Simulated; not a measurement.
# Simulated STM of Au(111)-(√3×√3)R30°-Ag surface alloy, part 2 of 3

Wanted: filled- and empty-state images of Au(111)-(√3×√3)R30°-Ag surface alloy.

Plane-wave DFT, PBEsol, built-in PAW (the session's first sound run).

So far, work function, upper face (eV): step 2 (relaxation) 5.15.

### 3. Band densities for the images

This step: plane-wave DFT, PBEsol, built-in PAW; Tersoff-Hamann images.

In the Tersoff-Hamann model the current follows the density of the states between the Fermi level and the bias, at the tip's place. That density is a faint tail, so the mesh is dense, empty bands are added and converged tightly, and narrow windows give the spectrum.

Input file input.yaml:

```yaml
crystal:
  lattice:
    - [4.9969590753, 0.0, 0.0]
    - [2.4984795376, 4.3274935009, 0.0]
    - [0.0, 0.0, 24.5107672949]
  atoms:
    - { symbol: Au, position: [0.0, 0.0, 0.3467863693] }
    - { symbol: Au, position: [0.3333333333, 0.3333333333, 0.3467863693] }
    - { symbol: Au, position: [0.6666666667, 0.6666666667, 0.3467863693] }
    - { symbol: Au, position: [1.7e-09, 0.6666666667, 0.4428906271] }
    - { symbol: Au, position: [0.3333333317, 1.7e-09, 0.4428906271] }
    - { symbol: Au, position: [0.6666666667, 0.3333333317, 0.4428906271] }
    - { symbol: Au, position: [-0.0023240665, 0.3356573999, 0.538770988] }
    - { symbol: Au, position: [0.3356573999, 0.6666666667, 0.538770988] }
    - { symbol: Au, position: [0.6666666667, -0.0023240665, 0.538770988] }
    - { symbol: Au, position: [0.0, 0.0, 0.6345184748] }
    - { symbol: Au, position: [0.3333333333, 0.3333333333, 0.6345184748] }
    - { symbol: Ag, position: [0.6666666667, 0.6666666667, 0.6368787487] }
kpoints:
  mp_grid: { grid: [18, 18, 1] }
hamiltonian:
  xc: pbesol
scf:
  occupations: { method: fermi_dirac, width: 0.05 }
  convergence: { dr2_threshold: 1.0e-09 }
  n_extra_bands: 25
efield:
  axis: 3
  dipole_correction: true
  ramp_position: 0.97
  ramp_width: 0.06
output:
  band_densities:
    - { e_range: [-0.3, 0] }
    - { e_range: [-1.0, 0] }
    - { e_range: [-2.0, 0] }
    - { e_range: [0, 0.3] }
    - { e_range: [0, 1.0] }
    - { e_range: [0, 2.0] }
    - { e_range: [-2.0, -1.8] }
    - { e_range: [-1.8, -1.6] }
    - { e_range: [-1.6, -1.4] }
    - { e_range: [-1.4, -1.2] }
    - { e_range: [-1.2, -1.0] }
    - { e_range: [-1.0, -0.8] }
    - { e_range: [-0.8, -0.6] }
    - { e_range: [-0.6, -0.4] }
    - { e_range: [-0.4, -0.2] }
    - { e_range: [-0.2, 0.0] }
    - { e_range: [0.0, 0.2] }
    - { e_range: [0.2, 0.4] }
    - { e_range: [0.4, 0.6] }
    - { e_range: [0.6, 0.8] }
    - { e_range: [0.8, 1.0] }
    - { e_range: [1.0, 1.2] }
    - { e_range: [1.2, 1.4] }
    - { e_range: [1.4, 1.6] }
    - { e_range: [1.6, 1.8] }
    - { e_range: [1.8, 2.0] }
  band_residual_tolerance: 0.0001
  dos: { projected: true, e_range: [-5, 4] }
  write_potential: true
  write_density: true
  volumetric_format: npy
```

On the command line:

```bash
$ dft run input.yaml --threads 4 --pin off --max-ram 6144MiB --backend cpu --events-out ev --progress --plain --runs-dir out
```

Numbers of over 12 decimals in the logs are rounded to 6 here.

The program printed:

```text
[...]
Crystal: 12 atoms, lattice volume = 530.028 Å³
Basis set: ecut = 420 eV, 10431 PW (Γ)
Bands: 139, of which v1, the nominal top of the filled ones, is band 114 counted from 1 (113 counted from 0)
Symmetry: 6 space group operations
[...]
k-points: 37 of 324 (time reversal used)
[...]
SCF iter   1: F=—  HF=-150597.786375 eV  |F-HF|=—  |Δ(HF+E_count)|=         —  Δρ=4.94e-3  dr2=6.91e-1  ethr=1.77e-3  p=0.002 e·Å  D=8.36e-4 V/Å  ΔV_dip=-0.02 eV  dr2_dipole=8.34e-2  V_vac-E_F(+/−)=4.83/4.85 eV  ⟨swp⟩=7.6  Hψ=21629  notcnv=0  defer=279
[...]
SCF iter  10: F=-150597.745453 eV  HF=-150597.745453 eV  |F-HF|=1.46e-10  |Δ(HF+E_count)|=   4.63e-9  Δρ=1.66e-7  dr2=1.88e-10  ethr=1.00e-12  p=0.023 e·Å  D=7.77e-3 V/Å  ΔV_dip=-0.19 eV  dr2_dipole=3.02e-12  V_vac-E_F(+/−)=5.11/5.30 eV  ⟨swp⟩=19.8  Hψ=24455  notcnv=0
SCF 1 converged in 10 iterations: F = -150597.745453 eV  dr2 = 1.88e-10
[...]
WARN: The output density's exchange-correlation potential varies sharply where the density is thin. Do not read a vacuum level from v_tot or v_xc, or from such a field of the output density. On a cell that repeats whose density bears no net charge and no dipole along the vacuum's axis use v_es (v_loc + v_h of the components); under efield.dipole_correction with no amplitude use v_es + v_field, which holds any externa [...]
SCF converged after 10 iterations
Free energy (F): -150597.745453 eV
[...]
Internal energy: -150597.714741 eV  (E = F + TS)
E sigma→0 (E₀):  -150597.730097 eV
Entropy (-TS):   -0.030712 eV (-2.559 meV/atom)
Fermi energy:    4.547240 eV
Dipole field:    D = 0.007768 V/Å  (p = 0.022755 e·Å, saw-weighted, corrected)
Work function:   Φ+ = 5.1120 eV   Φ− = 5.3024 eV
[...]
--- Band table (eV; the first three rows and the last of 37) ---
  k-point 0: bands = [... 110 lower, 2.6015, 3.3647, 4.6838, 7.4046, 7.4046, 7.4710, 7.4710, 7.5261, ... 21 higher]
  k-point 1: bands = [... 110 lower, 2.6093, 3.4395, 4.7857, 6.8218, 7.1692, 7.2099, 7.6569, 7.8719, ... 21 higher]
  k-point 2: bands = [... 110 lower, 2.6827, 3.6280, 5.0591, 6.1384, 6.8808, 6.9316, 7.1483, 7.8929, ... 21 higher]
  k-point 36: bands = [... 110 lower, 2.4403, 2.6606, 2.6606, 2.7494, 3.9471, 3.9471, 4.1471, 6.1311, ... 21 higher]
--- Band densities, each state counted as filled ---
  window                                       electrons  max residual (eV)  cut levels
  e_range: [-0.3, 0]                            1.277778             3.2e-6           0
  e_range: [-1, 0]                              3.796296             3.2e-6           0
  e_range: [-2, 0]                             15.851852             3.2e-6           0
  e_range: [0, 0.3]                             1.117284             3.0e-5           0
  e_range: [0, 1]                               3.617284             3.5e-5           0
  e_range: [0, 2]                               7.469136             3.5e-5           0
  e_range: [-2, -1.8]                           6.351852             9.1e-7           0
  e_range: [-1.8, -1.6]                         3.419753             9.4e-7           0
  e_range: [-1.6, -1.4]                         0.944444             9.7e-7           0
  e_range: [-1.4, -1.2]                         0.666667             8.5e-7           0
  e_range: [-1.2, -1]                           0.672840             2.2e-6           0
  e_range: [-1, -0.8]                           0.796296             2.4e-6           0
  e_range: [-0.8, -0.6]                         0.746914             2.1e-6           0
  e_range: [-0.6, -0.4]                         0.604938             2.2e-6           0
  e_range: [-0.4, -0.2]                         0.666667             1.9e-6           0
  e_range: [-0.2, 0]                            0.981481             3.2e-6           0
  e_range: [0, 0.2]                             0.524691             2.9e-5           0
  e_range: [0.2, 0.4]                           0.777778             3.0e-5           0
  e_range: [0.4, 0.6]                           0.851852             3.0e-5           0
  e_range: [0.6, 0.8]                           0.703704             3.5e-5           0
  e_range: [0.8, 1]                             0.759259             2.0e-5           0
  e_range: [1, 1.2]                             0.907407             2.5e-5           0
  e_range: [1.2, 1.4]                           0.629630             1.1e-5           0
  e_range: [1.4, 1.6]                           0.858025             1.4e-5           0
  e_range: [1.6, 1.8]                           0.901235             1.1e-5           0
  e_range: [1.8, 2]                             0.555556             1.2e-5           0
```

Wall time 1.8 min (4 threads of Intel Xeon Platinum 8375C at 2.90GHz (Ice Lake), shared host); peak memory 3.5 GiB; 6.8 min of CPU time.

Numbers from this step:

```
energy at zero smearing        : -150597.7301 eV
work function, upper face      : 5.112 eV
work function, lower face      : 5.302 eV
dipole along the normal        : 0.02275 e·Å
decay constant at -0.3 V       : 1.208 Å⁻¹
decay constant at -1 V         : 1.235 Å⁻¹
decay constant at -2 V         : 1.268 Å⁻¹
decay constant at +0.3 V       : 1.173 Å⁻¹
decay constant at +1 V         : 1.136 Å⁻¹
decay constant at +2 V         : 1.094 Å⁻¹
step between the vacuum levels : -0.1904 eV
```

Tip height over the top atom over a1 and a2. Constant current at the density 2.672e-04 e/Å^3, sample bias +2 V.

Values in Å, 12 rows by 16 columns, each cell a mean:
```
3.523 3.522 3.517 3.507 3.497 3.490 3.488 3.489 3.492 3.492 3.491 3.489 3.491 3.497 3.506 3.516
3.511 3.514 3.512 3.505 3.498 3.492 3.490 3.493 3.497 3.499 3.498 3.495 3.492 3.492 3.496 3.504
3.494 3.499 3.500 3.498 3.494 3.490 3.490 3.494 3.502 3.507 3.508 3.506 3.500 3.494 3.490 3.490
3.487 3.491 3.493 3.493 3.491 3.489 3.489 3.492 3.500 3.507 3.512 3.512 3.507 3.499 3.492 3.487
3.488 3.491 3.495 3.498 3.497 3.494 3.490 3.490 3.494 3.500 3.506 3.509 3.508 3.503 3.496 3.490
3.491 3.495 3.501 3.506 3.508 3.505 3.500 3.494 3.491 3.493 3.498 3.502 3.503 3.500 3.495 3.491
3.490 3.496 3.505 3.514 3.520 3.521 3.515 3.506 3.496 3.490 3.489 3.491 3.493 3.493 3.492 3.490
3.488 3.493 3.502 3.513 3.522 3.526 3.524 3.517 3.504 3.493 3.488 3.487 3.489 3.491 3.490 3.488
3.492 3.492 3.495 3.503 3.513 3.521 3.523 3.520 3.510 3.500 3.492 3.490 3.492 3.496 3.497 3.496
3.503 3.498 3.494 3.496 3.501 3.509 3.513 3.513 3.508 3.500 3.495 3.493 3.497 3.503 3.507 3.508
3.520 3.512 3.503 3.495 3.492 3.493 3.497 3.499 3.499 3.495 3.492 3.493 3.499 3.508 3.517 3.521
3.527 3.522 3.512 3.501 3.492 3.488 3.488 3.491 3.492 3.490 3.489 3.490 3.495 3.505 3.516 3.524
```
Columns: a1 from 0 to 0.944; rows upwards: a2 from 0 to 0.944.

Tip height over the top atom over a1 and a2. Constant current at the density 2.665e-05 e/Å^3, sample bias -0.3 V.

Ten even steps from '0' (3.472 Å) to '9' (3.541 Å):
```
998753110011123578
888753100000012357
677653200000001235
456553210000000013
345543210000000001
234443210000000001
134554321000000000
134565532100000000
235677653200000001
235788875310000001
235789987531100111
235689998643211222
334578998754333333
544567888765444555
655455677655455677
876544455554456788
987543333333345789
998643211222235689
```
Columns: a1 from 0 to 0.944; rows upwards: a2 from 0 to 0.944.

Tip height over the top atom over a1 and a2. Constant current at the density 6.737e-05 e/Å^3, sample bias -1 V.

Values in Å, 12 rows by 16 columns, each cell a mean:
```
3.536 3.536 3.528 3.515 3.500 3.488 3.479 3.476 3.477 3.478 3.479 3.482 3.489 3.500 3.515 3.528
3.522 3.526 3.524 3.514 3.502 3.489 3.479 3.474 3.473 3.474 3.475 3.476 3.479 3.487 3.498 3.510
3.501 3.509 3.512 3.509 3.500 3.490 3.481 3.475 3.474 3.475 3.475 3.475 3.475 3.476 3.481 3.490
3.489 3.498 3.504 3.505 3.500 3.492 3.483 3.477 3.474 3.475 3.476 3.476 3.475 3.474 3.475 3.479
3.485 3.495 3.504 3.509 3.508 3.502 3.492 3.483 3.476 3.474 3.475 3.475 3.475 3.474 3.474 3.477
3.486 3.498 3.509 3.518 3.520 3.516 3.506 3.495 3.483 3.476 3.474 3.474 3.474 3.474 3.475 3.478
3.487 3.499 3.513 3.526 3.533 3.534 3.527 3.514 3.498 3.486 3.478 3.475 3.476 3.476 3.478 3.480
3.490 3.498 3.511 3.525 3.535 3.540 3.538 3.528 3.512 3.498 3.487 3.483 3.482 3.483 3.484 3.485
3.499 3.501 3.506 3.516 3.526 3.534 3.537 3.533 3.522 3.511 3.501 3.496 3.496 3.499 3.501 3.500
3.514 3.509 3.506 3.508 3.513 3.519 3.524 3.525 3.519 3.512 3.506 3.504 3.507 3.512 3.516 3.517
3.532 3.525 3.515 3.506 3.500 3.500 3.502 3.504 3.504 3.502 3.502 3.504 3.511 3.520 3.529 3.535
3.541 3.535 3.524 3.510 3.497 3.490 3.487 3.488 3.490 3.489 3.491 3.495 3.504 3.516 3.529 3.538
```
Columns: a1 from 0 to 0.944; rows upwards: a2 from 0 to 0.944.

Tip height over the top atom over a1 and a2. Constant current at the density 9.607e-05 e/Å^3, sample bias -2 V.

Values in Å, 12 rows by 16 columns, each cell a mean:
```
3.544 3.544 3.535 3.519 3.502 3.486 3.476 3.471 3.470 3.470 3.472 3.476 3.486 3.501 3.518 3.534
3.528 3.533 3.529 3.519 3.503 3.487 3.474 3.467 3.465 3.465 3.465 3.467 3.473 3.483 3.498 3.514
3.503 3.513 3.515 3.511 3.500 3.487 3.475 3.467 3.464 3.464 3.464 3.464 3.465 3.468 3.477 3.489
3.489 3.500 3.507 3.507 3.501 3.489 3.477 3.468 3.465 3.464 3.465 3.465 3.464 3.464 3.468 3.476
3.483 3.496 3.507 3.513 3.511 3.502 3.490 3.477 3.468 3.465 3.464 3.465 3.464 3.464 3.466 3.471
3.483 3.498 3.513 3.523 3.525 3.520 3.508 3.493 3.478 3.469 3.465 3.464 3.464 3.464 3.466 3.471
3.484 3.499 3.517 3.532 3.541 3.541 3.533 3.518 3.499 3.484 3.473 3.469 3.468 3.468 3.469 3.474
3.487 3.498 3.514 3.530 3.543 3.549 3.546 3.535 3.516 3.500 3.487 3.480 3.479 3.479 3.479 3.480
3.499 3.501 3.508 3.519 3.532 3.541 3.544 3.540 3.528 3.515 3.504 3.498 3.498 3.500 3.501 3.500
3.517 3.512 3.509 3.511 3.517 3.525 3.530 3.530 3.524 3.516 3.509 3.507 3.511 3.516 3.521 3.522
3.540 3.531 3.519 3.509 3.503 3.502 3.504 3.506 3.506 3.503 3.502 3.505 3.514 3.525 3.536 3.542
3.549 3.543 3.530 3.514 3.499 3.490 3.486 3.487 3.487 3.486 3.488 3.494 3.505 3.520 3.535 3.546
```
Columns: a1 from 0 to 0.944; rows upwards: a2 from 0 to 0.944.

Density over a1 and a2. Constant height 3.5 Å over the top atom, sample bias -1 V.

Ten even steps from '0' (6.31 × 1e-5 e/Å³) to '9' (7.50 × 1e-5 e/Å³):
```
998642100000113468
888642100000001346
667643100000000124
455543100000000012
234443100000000001
123443210000000000
123444310000000000
124555431000000000
124667643100000000
134688864210000000
134689986421000001
234689998642111111
334578998653222233
444456888754334444
654445666654445666
875433444444445688
986532222333345789
998642111111234689
```
Columns: a1 from 0 to 0.944; rows upwards: a2 from 0 to 0.944.

Table of local density of states 4 A over the top atom by energy, zero at the Fermi level; values in e/(Å³ eV):

```tsv
energy (eV)	mean over the cell	over Ag (atom 12)	over Au (atom 10)
-1.90	7.6e-6	6.2e-6	9.1e-6
-1.70	6.2e-6	5.1e-6	7.3e-6
-1.50	6.3e-6	5.2e-6	7.3e-6
-1.30	6.2e-6	5.0e-6	7.3e-6
-1.10	1.1e-5	1.1e-5	1.2e-5
-0.90	1.5e-5	1.3e-5	1.7e-5
-0.70	1.9e-5	1.8e-5	2.0e-5
-0.50	1.8e-5	1.8e-5	1.8e-5
-0.30	2.5e-5	2.3e-5	2.7e-5
-0.10	2.2e-5	2.1e-5	2.4e-5
0.10	2.0e-5	1.8e-5	2.2e-5
0.30	3.5e-5	3.3e-5	3.8e-5
0.50	5.2e-5	5.2e-5	5.4e-5
0.70	4.7e-5	4.6e-5	4.9e-5
0.90	3.1e-5	3.7e-5	3.0e-5
1.10	7.5e-5	6.8e-5	8.2e-5
1.30	3.1e-5	3.2e-5	3.2e-5
1.50	5.5e-5	6.5e-5	5.3e-5
1.70	5.7e-5	6.3e-5	5.8e-5
1.90	4.5e-5	4.6e-5	4.6e-5
```

States from -2 to 0 eV. Table of planar mean of the window's density by height over the top atom:

```tsv
height over the top atom (Å)	planar mean of the window's density (e/Å³)
1.50	0.0113
1.75	0.00662
2.00	0.00374
2.25	0.00208
2.50	0.00114
2.75	6.2e-4
3.00	3.3e-4
3.25	1.8e-4
3.50	9.6e-5
3.75	5.1e-5
4.00	2.7e-5
4.25	1.4e-5
4.50	7.6e-6
4.75	4.0e-6
5.00	2.1e-6
5.25	1.1e-6
5.50	5.8e-7
5.75	3.0e-7
6.00	1.6e-7
6.25	8.4e-8
6.50	4.4e-8
6.75	2.3e-8
7.00	1.2e-8
```

Projected DOS per atom over height of the atomic layer and energy from the Fermi level. Layers: Au3 Au3 Au3 AgAu2 from below.

Values in states/eV, 22 rows by 4 columns, each cell a mean:
```
0.25 0.25 0.23 0.15
0.15 0.13 0.10 0.10
0.13 0.15 0.14 0.10
0.14 0.17 0.17 0.12
0.16 0.19 0.20 0.15
0.17 0.20 0.21 0.17
0.19 0.20 0.20 0.18
0.23 0.25 0.24 0.23
0.24 0.23 0.23 0.23
0.26 0.23 0.23 0.24
0.29 0.25 0.25 0.27
0.30 0.25 0.26 0.27
0.29 0.24 0.25 0.25
0.98 0.77 0.65 0.47
2.56 2.90 2.74 2.15
2.30 1.67 1.72 2.05
2.96 1.71 1.82 3.01
2.15 1.38 1.61 2.56
2.52 1.56 1.47 2.79
2.81 1.83 1.88 2.97
2.57 2.83 2.77 3.04
1.31 1.84 1.84 1.53
```
Columns: height of the atomic layer (Å) from 8.5 to 15.6; rows upwards: energy from the Fermi level (eV) from -4.97 to 3.92.

Band density in the ca plane at fractional y = 0.667, with atoms of Au and Ag within 0.2 Å of it.

Values in units of 1e-2 Å⁻³, 7 rows by 16 columns, each cell a mean:
```
0.5 0.4 0.7 1.7 0.5 0.3 0.4 0.3 0.4 0.2 0.0 0.0 0.0 0.0 0.0 0.0
1.3 1.3 0.3 0.5 0.3 0.4 0.3 0.6 1.2 0.3 0.0 0.0 0.0 0.0 0.0 0.0
1.7 2.0 0.2 0.3 0.2 0.4 0.3 1.0 1.8 0.4 0.0 0.0 0.0 0.0 0.0 0.0
0.7 0.6 0.3 0.4 0.3 1.1 0.6 0.4 0.5 0.3 0.0 0.0 0.0 0.0 0.0 0.0
0.4 0.3 0.3 0.3 0.5 2.7 1.3 0.3 0.4 0.2 0.0 0.0 0.0 0.0 0.0 0.0
0.4 0.3 0.4 0.7 0.3 1.1 0.6 0.3 0.5 0.3 0.0 0.0 0.0 0.0 0.0 0.0
0.4 0.3 1.0 2.4 0.6 0.4 0.3 0.3 0.4 0.2 0.0 0.0 0.0 0.0 0.0 0.0
```
Columns run along c (16.0 Å, from fractional 0.31 to 0.96 of the cell), rows up along a (5.0 Å). Atoms in or near the plane, at fractional coordinates: Au at (0.35, 0.67), Au at (0.44, 0.00), Au at (0.54, 0.34), Ag at (0.64, 0.67).

Band density in the ca plane at fractional y = 0.667, with atoms of Au and Ag within 0.2 Å of it.

Values in units of 1e-2 Å⁻³, 7 rows by 16 columns, each cell a mean:
```
1.3 1.1 2.0 5.9 1.5 0.8 0.8 0.8 1.2 0.6 0.1 0.0 0.0 0.0 0.0 0.0
4.0 4.1 0.7 1.4 0.7 0.9 0.8 1.8 3.8 1.0 0.1 0.0 0.0 0.0 0.0 0.0
5.3 5.9 0.5 0.8 0.6 1.0 0.8 2.9 5.7 1.2 0.1 0.0 0.0 0.0 0.0 0.0
2.1 1.8 0.6 0.9 0.9 3.7 1.9 1.0 1.5 0.7 0.1 0.0 0.0 0.0 0.0 0.0
1.0 0.8 0.6 0.8 1.4 8.4 4.0 0.8 1.1 0.6 0.1 0.0 0.0 0.0 0.0 0.0
1.1 0.8 1.0 2.1 0.9 3.7 2.0 0.8 1.2 0.7 0.1 0.0 0.0 0.0 0.0 0.0
1.0 0.8 2.8 7.7 1.8 0.9 0.8 0.8 1.2 0.7 0.1 0.0 0.0 0.0 0.0 0.0
```
Columns run along c (16.0 Å, from fractional 0.31 to 0.96 of the cell), rows up along a (5.0 Å). Atoms in or near the plane, at fractional coordinates: Au at (0.35, 0.67), Au at (0.44, 0.00), Au at (0.54, 0.34), Ag at (0.64, 0.67).

Band density in the ca plane at fractional y = 0.667, with atoms of Au and Ag within 0.2 Å of it.

Ten steps, logarithmic in the rise over the least value, from '0' (0.00 Å⁻³) to '9' (0.61 Å⁻³), each cell a mean:
```
23332258998742222221223322110000000000000000
45664236886532222222234432110000000000000000
57887424554322223222357643210000000000000000
78998522232212222222579754210000000000000000
78998621222212222222579754210000000000000000
68986422222222355422467643210000000000000000
46764212222234678642245432110000000000000000
33332212222247899753223322110000000000000000
23322112222247999863222222110000000000000000
23332122343236898753223332110000000000000000
33332234676423676532223332210000000000000000
23332247899642343321223332210000000000000000
22222258999852222211223332110000000000000000
```
Columns run along c (16.0 Å, from fractional 0.31 to 0.96 of the cell), rows up along a (5.0 Å). Atoms in or near the plane, at fractional coordinates: Au at (0.35, 0.67), Au at (0.44, 0.00), Au at (0.54, 0.34), Ag at (0.64, 0.67).

By hand: a state at energy E under a flat barrier decays with κ = 0.512 √(barrier in eV) Å⁻¹. For the window at +0.3 V the mean barrier is 5.11 − (+0.15) = 4.96 eV, so κ = 1.14 Å⁻¹ for states at the zone centre; the fit gives 1.17 Å⁻¹. It is larger, as for states with momentum along the surface, which decay faster.

Over the biases and setpoints the corrugation runs from 0.042 to 0.087 Å.

[end of part 2 of 3]

[Logs are printed without paths, hosts, clocks, repeated set-up lines and the standing remarks that a program may print on its own settings, such as how far it seeks lower states.]

[Hosts, paths, dates, database ids (printed as entryN), source tags and the programs' standing remarks are cut or masked in the printed files.]
